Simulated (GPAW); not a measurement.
## Settings that the conductance of CO in line between two Li chains needs

How do the numerical settings move the conductance of CO in line between two Li chains?

Method: GPAW LCAO, PAW setups; Landauer transmission from Green's functions with principal layers (ASE), zero bias, in GPAW 26.7.0.

## Step 1: The structure

The cell holds 12 atoms: 10 Li, 1 C and 1 O. Its edges and angles: a = 9.000 Å, b = 9.000 Å, c = 31.547 Å, α = 90.0°, β = 90.0°, γ = 90.0°. Regions: left lead, 5 atoms (5 Li); channel, 2 atoms (1 C and 1 O); right lead, 5 atoms (5 Li). Vacuum lies along a and b. The structure is stacked along c, and the current runs across the ab planes.

Structure file:

```cif
data_structure
_symmetry_space_group_name_H-M 'P 1'
_symmetry_Int_Tables_number 1
_cell_length_a 9.0000
_cell_length_b 9.0000
_cell_length_c 31.5473
_cell_angle_alpha 90.000
_cell_angle_beta 90.000
_cell_angle_gamma 90.000
_cell_volume 2555.33
loop_
_atom_site_label
_atom_site_type_symbol
_atom_site_fract_x
_atom_site_fract_y
_atom_site_fract_z
_atom_site_occupancy
Li1 Li 0.50000 0.50000 0.04676 1
Li2 Li 0.50000 0.50000 0.14027 1
Li3 Li 0.50000 0.50000 0.23378 1
Li4 Li 0.50000 0.50000 0.32729 1
Li5 Li 0.50000 0.50000 0.42080 1
C6 C 0.50000 0.50000 0.48336 1
O7 O 0.50000 0.50000 0.52013 1
Li8 Li 0.50000 0.50000 0.57920 1
Li9 Li 0.50000 0.50000 0.67271 1
Li10 Li 0.50000 0.50000 0.76622 1
Li11 Li 0.50000 0.50000 0.85973 1
Li12 Li 0.50000 0.50000 0.95324 1
```

## Step 2: The reference run

All settings start at ordinary values; they are then varied in turn, with meshes following the cell where its length changes.

The input, run.py:

```python
import json
import numpy as np
from ase import Atoms
from ase.transport.calculators import TransportCalculator
from gpaw import GPAW, FermiDirac
from gpaw.lcao.tools import get_lcao_hamiltonian
from scipy.linalg import eigh

# The junction with lead layers at both ends, along the third cell vector
device = Atoms(
    ['Li', 'Li', 'Li', 'Li', 'Li', 'C', 'O', 'Li', 'Li', 'Li', 'Li', 'Li'],
    positions=[
        [4.50000, 4.50000, 1.47500],
        [4.50000, 4.50000, 4.42500],
        [4.50000, 4.50000, 7.37500],
        [4.50000, 4.50000, 10.32500],
        [4.50000, 4.50000, 13.27500],
        [4.50000, 4.50000, 15.24870],
        [4.50000, 4.50000, 16.40870],
        [4.50000, 4.50000, 18.27230],
        [4.50000, 4.50000, 21.22230],
        [4.50000, 4.50000, 24.17230],
        [4.50000, 4.50000, 27.12230],
        [4.50000, 4.50000, 30.07230]],
    cell=[[9.0, 0.0, 0.0], [0.0, 9.0, 0.0], [0.0, 0.0, 31.5473]],
    pbc=True)

# One principal layer of the lead: the first 3 atoms of the device
lead = Atoms(
    ['Li', 'Li', 'Li'],
    positions=[
        [4.50000, 4.50000, 1.47500],
        [4.50000, 4.50000, 4.42500],
        [4.50000, 4.50000, 7.37500]],
    cell=[[9.0, 0.0, 0.0], [0.0, 9.0, 0.0], [0.0, 0.0, 8.85]],
    pbc=True)

settings = dict(mode='lcao', basis='dzp', xc='LDA', h=0.18,
                occupations=FermiDirac(0.1), maxiter=250,
                mixer=dict(beta=0.1, nmaxold=8, weight=100.0),
                convergence=dict(density=0.0001))
energies = np.arange(-2, 2 + 1e-9, 0.05)
eta = 0.0001
n1, n2 = 1, 1
# k and -k transmit alike, so half of the mesh across the current serves
mesh = [(i, j) for i in range(n1) for j in range(n2) if (i, j) <= (-i % n1, -j % n2)]
weights = np.array([1 if (i, j) == (-i % n1, -j % n2) else 2 for i, j in mesh]) / (n1 * n2)

# [... helper functions left out ...]
fermi_lead = ground_state(lead, (1, 1, 13), 'lead.txt')
fermi_device = ground_state(device, (1, 1, 3), 'device.txt')
# [... loop over the mesh left out, but for ...]
        # Shift the lead onto the potential of the device's first layer
        shift = ((H[:, 0, 0] - H0[:, 0, 0]) / S0[0, 0]).real.mean()
# [...]
kT = 8.617333e-5 * 300
bias = [0.1, 0.2, 0.5, 1.0, 1.5, 2.0]
# [... integrals and printing left out ...]
```

On the command line:

```sh
$ OMP_NUM_THREADS=1 OPENBLAS_NUM_THREADS=2 python run.py
```

Log:

```text
basis functions: device 76, principal layer 15
Fermi level: lead -2.7569 eV, device -2.5404 eV; lead shifted by -0.0048 eV
largest coupling past the next layer 5.76e-09 eV, largest misfit of the first layer 0.042 eV
  E-E_F (eV)   T (one spin)  channels
    -2.000    1.3074e-16    0.0000
    -1.950    1.2717e-16    0.0000
    -1.900    1.2358e-16    0.0000
    -1.850    1.1996e-16    0.0000
    -1.800    1.1634e-16    0.0000
    -1.750    1.1271e-16    0.0000
    -1.700    1.0909e-16    0.0000
    -1.650    1.0549e-16    0.0000
    -1.600    1.0192e-16    0.0000
    -1.550    9.8401e-17    0.0000
    -1.500    9.4962e-17    0.0000
    -1.450    9.1636e-17    0.0000
    -1.400    8.8467e-17    0.0000
    -1.350    8.5518e-17    0.0000
    -1.300    8.2876e-17    0.0000
    -1.250    8.0665e-17    0.0000
[...]
1.650    1.9489e-03    1.0000
     1.700    2.1684e-03    1.0000
     1.750    2.3629e-03    1.0000
     1.800    2.5198e-03    1.0000
     1.850    2.6249e-03    1.0000
     1.900    2.6623e-03    1.0000
     1.950    2.6145e-03    1.0000
     2.000    2.4627e-03    1.0000
conductance at 300 K: 0.0012748 G0 a cell; thermopower 5.763 uV/K
current from the zero-bias T(E) at 0.1 V: 0.0098508 uA
current from the zero-bias T(E) at 0.2 V: 0.019546 uA
current from the zero-bias T(E) at 0.5 V: 0.046439 uA
current from the zero-bias T(E) at 1.0 V: 0.08088 uA
current from the zero-bias T(E) at 1.5 V: 0.10046 uA
current from the zero-bias T(E) at 2.0 V: 0.1017 uA
```

It took 54 s on 2 threads of Intel Xeon 6975P-C (Granite Rapids), shared host; peak memory 1.4 GiB.

This step gave:

```
conductance                                             : 0.001275 G₀
thermopower                                             : 5.763 μV/K
largest coupling past the next principal layer          : 5.76e-9 eV
largest misfit of the first principal layer             : 0.04212 eV
shift that aligns the lead                              : -0.004794 eV
basis functions of the junction                         : 76
basis functions of a principal layer                    : 15
transmission at the Fermi level (one spin)              : 0.001286
open channels of the lead at the Fermi level (one spin) : 1
```

One spin. Table of transmission, zone mean by energy, zero at the Fermi level:

energy (eV), transmission, zone mean and a bar:
```
    -2.00    0.00000 
    -1.85    0.00000 
    -1.70    0.00000 
    -1.60    0.00000 
    -1.45    0.00000 
    -1.30    0.00000 
    -1.15    0.00000 
    -1.05    0.00000 
    -0.90    0.00000 
    -0.75    0.00011 #
    -0.60    0.00094 ###########
    -0.50    0.00103 ############
    -0.35    0.00118 #############
    -0.20    0.00132 ###############
    -0.10    0.00134 ###############
    -0.05    0.00133 ###############
     0.00    0.00129 ##############
     0.05    0.00122 ##############
     0.20    0.00095 ###########
     0.35    0.00066 #######
     0.50    0.00042 #####
     0.60    0.00028 ###
     0.75    0.00011 #
     0.90    0.00001 
     1.05    0.00002 
     1.15    0.00013 #
     1.30    0.00047 #####
     1.45    0.00102 ############
     1.60    0.00172 ###################
     1.70    0.00217 ########################
     1.85    0.00262 ##############################
     1.90    0.00266 ##############################
     2.00    0.00246 ############################
```

Crossings of the lead's bands, unfolded to its shortest repeat. Table of open channels, zone mean by energy, zero at the Fermi level:

energy (eV), open channels, zone mean and a bar:
```
    -2.00       0.00 
    -1.90       0.00 
    -1.80       0.00 
    -1.70       0.00 
    -1.55       0.00 
    -1.45       0.00 
    -1.35       0.00 
    -1.25       0.00 
    -1.15       0.00 
    -1.05       0.00 
    -0.90       0.00 
    -0.80       0.00 
    -0.70       1.00 ##############################
    -0.60       1.00 ##############################
    -0.50       1.00 ##############################
    -0.40       1.00 ##############################
    -0.25       1.00 ##############################
    -0.15       1.00 ##############################
    -0.05       1.00 ##############################
     0.00       1.00 ##############################
     0.05       1.00 ##############################
     0.15       1.00 ##############################
     0.25       1.00 ##############################
     0.40       1.00 ##############################
     0.50       1.00 ##############################
     0.60       1.00 ##############################
     0.70       1.00 ##############################
     0.80       1.00 ##############################
     0.90       1.00 ##############################
     1.05       1.00 ##############################
     1.15       1.00 ##############################
     1.25       1.00 ##############################
     1.35       1.00 ##############################
     1.45       1.00 ##############################
     1.55       1.00 ##############################
     1.70       1.00 ##############################
     1.80       1.00 ##############################
     1.90       1.00 ##############################
     2.00       1.00 ##############################
```

Not self-consistent under bias; the bias window is split evenly. The current through one cell, from the zero-bias transmission by bias:

| bias (V) | current through one cell, from the zero-bias transmission (nA) |
| --- | --- |
| 0.100 | 9.85 |
| 0.200 | 19.5 |
| 0.500 | 46.4 |
| 1.000 | 80.9 |
| 1.500 | 100 |
| 2.000 | 102 |

Couplings past the next layer reach 5.8e-9 eV, small enough to drop; the matrix elements of the cell's first layer differ from the bulk lead's by up to 0.042 eV. That layer keeps its own values in the calculation, and only beyond it is the lead taken as perfect. The Fermi levels of lead and junction count from different zeros of potential, one for each periodic cell; with both set to zero, the small remaining shift is what aligns them. By hand: G = 0.001275 × 77.48 μS = 0.0988 μS, a resistance of 10124 kΩ; at 0.1 V a linear junction would pass 0.00988 μA, and the integral over the bias window gives 0.00985 μA. Mott's formula, S = -(π²/3)(k_B²T/e) d ln T/dE, has the prefactor 7.33 μV/K·eV at 300 K; T = 0.001327 at -0.05 eV and 0.001224 at 0.05 eV give a slope of -0.807 per eV and S = 5.91 μV/K, beside 5.76 μV/K from the thermal integral, which interpolates the same grid.

## Step 3: Varying the lead periods between scatterer and principal layer, 8 atoms: buffer = 0

Lead periods next to the scatterer let its potential die away before the semi-infinite lead is joined.

System of this step: CO in line between two Li chains. The cell holds 8 atoms: 6 Li, 1 C and 1 O. Its edges and angles: a = 9.000 Å, b = 9.000 Å, c = 19.747 Å, α = 90.0°, β = 90.0°, γ = 90.0°. Regions: left lead, 3 atoms (3 Li); channel, 2 atoms (1 C and 1 O); right lead, 3 atoms (3 Li). Vacuum lies along a and b. The structure is stacked along c, and the current runs across the ab planes.

Edit run.py of step 2 so:

```diff
@@ -10,3 +10,3 @@
 device = Atoms(
-    ['Li', 'Li', 'Li', 'Li', 'Li', 'C', 'O', 'Li', 'Li', 'Li', 'Li', 'Li'],
+    ['Li', 'Li', 'Li', 'C', 'O', 'Li', 'Li', 'Li'],
     positions=[
@@ -15,12 +15,8 @@
         [4.50000, 4.50000, 7.37500],
-        [4.50000, 4.50000, 10.32500],
-        [4.50000, 4.50000, 13.27500],
-        [4.50000, 4.50000, 15.24870],
-        [4.50000, 4.50000, 16.40870],
-        [4.50000, 4.50000, 18.27230],
-        [4.50000, 4.50000, 21.22230],
-        [4.50000, 4.50000, 24.17230],
-        [4.50000, 4.50000, 27.12230],
-        [4.50000, 4.50000, 30.07230]],
-    cell=[[9.0, 0.0, 0.0], [0.0, 9.0, 0.0], [0.0, 0.0, 31.5473]],
+        [4.50000, 4.50000, 9.34870],
+        [4.50000, 4.50000, 10.50870],
+        [4.50000, 4.50000, 12.37230],
+        [4.50000, 4.50000, 15.32230],
+        [4.50000, 4.50000, 18.27230]],
+    cell=[[9.0, 0.0, 0.0], [0.0, 9.0, 0.0], [0.0, 0.0, 19.7473]],
     pbc=True)
@@ -50,3 +46,3 @@
 fermi_lead = ground_state(lead, (1, 1, 13), 'lead.txt')
-fermi_device = ground_state(device, (1, 1, 3), 'device.txt')
+fermi_device = ground_state(device, (1, 1, 4), 'device.txt')
 # [... loop over the mesh left out, but for ...]
```

Log:

```text
basis functions: device 56, principal layer 15
Fermi level: lead -2.7569 eV, device -2.4283 eV; lead shifted by 0.0048 eV
largest coupling past the next layer 5.76e-09 eV, largest misfit of the first layer 2.516 eV
  E-E_F (eV)   T (one spin)  channels
    -2.000    2.6094e-14    0.0000
    -1.950    2.5780e-14    0.0000
    -1.900    2.5467e-14    0.0000
    -1.850    2.5157e-14    0.0000
    -1.800    2.4853e-14    0.0000
    -1.750    2.4557e-14    0.0000
    -1.700    2.4273e-14    0.0000
    -1.650    2.4004e-14    0.0000
    -1.600    2.3755e-14    0.0000
    -1.550    2.3532e-14    0.0000
    -1.500    2.3341e-14    0.0000
    -1.450    2.3191e-14    0.0000
    -1.400    2.3091e-14    0.0000
    -1.350    2.3052e-14    0.0000
    -1.300    2.3085e-14    0.0000
    -1.250    2.3201e-14    0.0000
[...]
1.650    1.9004e-03    1.0000
     1.700    2.1352e-03    1.0000
     1.750    2.3488e-03    1.0000
     1.800    2.5277e-03    1.0000
     1.850    2.6565e-03    1.0000
     1.900    2.7182e-03    1.0000
     1.950    2.6943e-03    1.0000
     2.000    2.5652e-03    1.0000
conductance at 300 K: 0.0011465 G0 a cell; thermopower 5.287 uV/K
current from the zero-bias T(E) at 0.1 V: 0.0088728 uA
current from the zero-bias T(E) at 0.2 V: 0.017685 uA
current from the zero-bias T(E) at 0.5 V: 0.043186 uA
current from the zero-bias T(E) at 1.0 V: 0.079408 uA
current from the zero-bias T(E) at 1.5 V: 0.09826 uA
current from the zero-bias T(E) at 2.0 V: 0.099329 uA
```

Elapsed: 32 s, on 2 threads; peak memory 0.93 GiB.

Numbers from this step:

| Quantity | Value |
| --- | --- |
| conductance | 0.001146 G₀ |
| thermopower | 5.287 μV/K |
| largest misfit of the first principal layer | 2.516 eV |
| shift that aligns the lead | 0.004767 eV |
| basis functions of the junction | 56 |
| transmission at the Fermi level (one spin) | 0.001151 |

One spin. Transmission, zone mean against energy, zero at the Fermi level:

energy (eV), transmission, zone mean and a bar:
```
    -2.00    0.00000 
    -1.85    0.00000 
    -1.70    0.00000 
    -1.60    0.00000 
    -1.45    0.00000 
    -1.30    0.00000 
    -1.15    0.00000 
    -1.05    0.00000 
    -0.90    0.00000 
    -0.75    0.00000 
    -0.60    0.00090 ##########
    -0.50    0.00112 ############
    -0.35    0.00124 ##############
    -0.25    0.00126 ##############
    -0.20    0.00125 ##############
    -0.05    0.00119 #############
     0.00    0.00115 #############
     0.05    0.00111 ############
     0.20    0.00093 ##########
     0.35    0.00070 ########
     0.50    0.00047 #####
     0.60    0.00032 ####
     0.75    0.00013 #
     0.90    0.00002 
     1.05    0.00002 
     1.15    0.00011 #
     1.30    0.00043 #####
     1.45    0.00096 ###########
     1.60    0.00166 ##################
     1.70    0.00214 ########################
     1.85    0.00266 #############################
     1.90    0.00272 ##############################
     2.00    0.00257 ############################
```

Crossings of the lead's bands, unfolded to its shortest repeat. The open channels, zone mean by energy, zero at the Fermi level:

| energy (eV) | open channels, zone mean |
| --- | --- |
| -2.00 | 0 |
| -1.90 | 0 |
| -1.80 | 0 |
| -1.70 | 0 |
| -1.55 | 0 |
| -1.45 | 0 |
| -1.35 | 0 |
| -1.25 | 0 |
| -1.15 | 0 |
| -1.05 | 0 |
| -0.90 | 0 |
| -0.80 | 0 |
| -0.70 | 1 |
| -0.60 | 1 |
| -0.50 | 1 |
| -0.40 | 1 |
| -0.25 | 1 |
| -0.15 | 1 |
| -0.05 | 1 |
| 0.00 | 1 |
| 0.05 | 1 |
| 0.15 | 1 |
| 0.25 | 1 |
| 0.40 | 1 |
| 0.50 | 1 |
| 0.60 | 1 |
| 0.70 | 1 |
| 0.80 | 1 |
| 0.90 | 1 |
| 1.05 | 1 |
| 1.15 | 1 |
| 1.25 | 1 |
| 1.35 | 1 |
| 1.45 | 1 |
| 1.55 | 1 |
| 1.70 | 1 |
| 1.80 | 1 |
| 1.90 | 1 |
| 2.00 | 1 |

Not self-consistent under bias; the bias window is split evenly. The current through one cell, from the zero-bias transmission by bias:

| bias (V) | current through one cell, from the zero-bias transmission (nA) |
| --- | --- |
| 0.100 | 8.87 |
| 0.200 | 17.7 |
| 0.500 | 43.2 |
| 1.000 | 79.4 |
| 1.500 | 98.3 |
| 2.000 | 99.3 |

The conductance, 0.00115 G₀, lies 10 % below that of the base run. Couplings past the next layer reach 5.8e-9 eV, small enough to drop; the matrix elements of the cell's first layer differ from the bulk lead's by up to 2.5 eV. That layer keeps its own values in the calculation, and only beyond it is the lead taken as perfect.

## Step 4: Lead periods between scatterer and principal layer, 10 atoms: buffer = 1

System of this step: CO in line between two Li chains. The cell holds 10 atoms: 8 Li, 1 C and 1 O. Its edges and angles: a = 9.000 Å, b = 9.000 Å, c = 25.647 Å, α = 90.0°, β = 90.0°, γ = 90.0°. Regions: left lead, 4 atoms (4 Li); channel, 2 atoms (1 C and 1 O); right lead, 4 atoms (4 Li). Vacuum lies along a and b. The structure is stacked along c, and the current runs across the ab planes.

Edit run.py of step 3 so:

```diff
@@ -10,3 +10,3 @@
 device = Atoms(
-    ['Li', 'Li', 'Li', 'C', 'O', 'Li', 'Li', 'Li'],
+    ['Li', 'Li', 'Li', 'Li', 'C', 'O', 'Li', 'Li', 'Li', 'Li'],
     positions=[
@@ -15,8 +15,10 @@
         [4.50000, 4.50000, 7.37500],
-        [4.50000, 4.50000, 9.34870],
-        [4.50000, 4.50000, 10.50870],
-        [4.50000, 4.50000, 12.37230],
+        [4.50000, 4.50000, 10.32500],
+        [4.50000, 4.50000, 12.29870],
+        [4.50000, 4.50000, 13.45870],
         [4.50000, 4.50000, 15.32230],
-        [4.50000, 4.50000, 18.27230]],
-    cell=[[9.0, 0.0, 0.0], [0.0, 9.0, 0.0], [0.0, 0.0, 19.7473]],
+        [4.50000, 4.50000, 18.27230],
+        [4.50000, 4.50000, 21.22230],
+        [4.50000, 4.50000, 24.17230]],
+    cell=[[9.0, 0.0, 0.0], [0.0, 9.0, 0.0], [0.0, 0.0, 25.6473]],
     pbc=True)
@@ -46,3 +48,3 @@
 fermi_lead = ground_state(lead, (1, 1, 13), 'lead.txt')
-fermi_device = ground_state(device, (1, 1, 4), 'device.txt')
+fermi_device = ground_state(device, (1, 1, 3), 'device.txt')
 # [... loop over the mesh left out, but for ...]
```

Log:

```text
basis functions: device 66, principal layer 15
Fermi level: lead -2.7569 eV, device -2.4943 eV; lead shifted by 0.0045 eV
largest coupling past the next layer 5.76e-09 eV, largest misfit of the first layer 0.101 eV
  E-E_F (eV)   T (one spin)  channels
    -2.000    1.8162e-15    0.0000
    -1.950    1.7730e-15    0.0000
    -1.900    1.7286e-15    0.0000
    -1.850    1.6828e-15    0.0000
    -1.800    1.6356e-15    0.0000
    -1.750    1.5868e-15    0.0000
    -1.700    1.5364e-15    0.0000
    -1.650    1.4841e-15    0.0000
    -1.600    1.4297e-15    0.0000
    -1.550    1.3729e-15    0.0000
    -1.500    1.3133e-15    0.0000
    -1.450    1.2504e-15    0.0000
    -1.400    1.1836e-15    0.0000
    -1.350    1.1121e-15    0.0000
    -1.300    1.0346e-15    0.0000
    -1.250    9.4977e-16    0.0000
[...]
1.650    2.0097e-03    1.0000
     1.700    2.2437e-03    1.0000
     1.750    2.4494e-03    1.0000
     1.800    2.6127e-03    1.0000
     1.850    2.7187e-03    1.0000
     1.900    2.7519e-03    1.0000
     1.950    2.6963e-03    1.0000
     2.000    2.5360e-03    1.0000
conductance at 300 K: 0.0012262 G0 a cell; thermopower 5.323 uV/K
current from the zero-bias T(E) at 0.1 V: 0.0094822 uA
current from the zero-bias T(E) at 0.2 V: 0.018855 uA
current from the zero-bias T(E) at 0.5 V: 0.045355 uA
current from the zero-bias T(E) at 1.0 V: 0.080526 uA
current from the zero-bias T(E) at 1.5 V: 0.099503 uA
current from the zero-bias T(E) at 2.0 V: 0.10056 uA
```

Run time: 41 s. Hardware: 2 threads; peak memory 1.2 GiB.

Numbers from this step:

```
conductance                                 : 0.001226 G₀
thermopower                                 : 5.323 μV/K
largest misfit of the first principal layer : 0.1014 eV
shift that aligns the lead                  : 0.004452 eV
basis functions of the junction             : 66
transmission at the Fermi level (one spin)  : 0.001234
```

One spin. The transmission, zone mean by energy, zero at the Fermi level:

| energy (eV) | transmission, zone mean |
| --- | --- |
| -2.00 | 0 |
| -1.85 | 0 |
| -1.70 | 0 |
| -1.60 | 0 |
| -1.45 | 0 |
| -1.30 | 0 |
| -1.15 | 0 |
| -1.05 | 0 |
| -0.90 | 0 |
| -0.75 | 9.2e-6 |
| -0.60 | 8.9e-4 |
| -0.50 | 0.00104 |
| -0.35 | 0.00120 |
| -0.20 | 0.00129 |
| -0.15 | 0.00130 |
| -0.05 | 0.00127 |
| 0.00 | 0.00123 |
| 0.05 | 0.00118 |
| 0.20 | 9.6e-4 |
| 0.35 | 6.9e-4 |
| 0.50 | 4.4e-4 |
| 0.60 | 2.9e-4 |
| 0.75 | 1.1e-4 |
| 0.90 | 1.3e-5 |
| 1.05 | 2.3e-5 |
| 1.15 | 1.2e-4 |
| 1.30 | 4.5e-4 |
| 1.45 | 0.00102 |
| 1.60 | 0.00176 |
| 1.70 | 0.00224 |
| 1.85 | 0.00272 |
| 1.90 | 0.00275 |
| 2.00 | 0.00254 |

Crossings of the lead's bands, unfolded to its shortest repeat. Open channels, zone mean against energy, zero at the Fermi level:

| energy (eV) | open channels, zone mean |
| --- | --- |
| -2.00 | 0 |
| -1.85 | 0 |
| -1.70 | 0 |
| -1.60 | 0 |
| -1.45 | 0 |
| -1.30 | 0 |
| -1.15 | 0 |
| -1.05 | 0 |
| -0.90 | 0 |
| -0.75 | 1 |
| -0.60 | 1 |
| -0.50 | 1 |
| -0.35 | 1 |
| -0.20 | 1 |
| -0.05 | 1 |
| 0.00 | 1 |
| 0.05 | 1 |
| 0.20 | 1 |
| 0.35 | 1 |
| 0.50 | 1 |
| 0.60 | 1 |
| 0.75 | 1 |
| 0.90 | 1 |
| 1.05 | 1 |
| 1.15 | 1 |
| 1.30 | 1 |
| 1.45 | 1 |
| 1.60 | 1 |
| 1.70 | 1 |
| 1.85 | 1 |
| 2.00 | 1 |

Not self-consistent under bias; the bias window is split evenly. Table of current through one cell, from the zero-bias transmission by bias:

| bias (V) | current through one cell, from the zero-bias transmission (nA) |
| --- | --- |
| 0.100 | 9.48 |
| 0.200 | 18.9 |
| 0.500 | 45.4 |
| 1.000 | 80.5 |
| 1.500 | 99.5 |
| 2.000 | 101 |

The conductance, 0.00123 G₀, lies 3.8 % below that of the base run. Couplings past the next layer reach 5.8e-9 eV, small enough to drop; the matrix elements of the cell's first layer differ from the bulk lead's by up to 0.10 eV. That layer keeps its own values in the calculation, and only beyond it is the lead taken as perfect.

(Part 1 of 4 ends here.)

[Logs are printed without paths, hosts, clocks, repeated set-up lines and the standing remarks that a program may print on its own settings, such as how far it seeks lower states.]

[Hosts, paths, dates, database ids (printed as entryN), source tags and the programs' standing remarks are cut or masked in the printed files.]
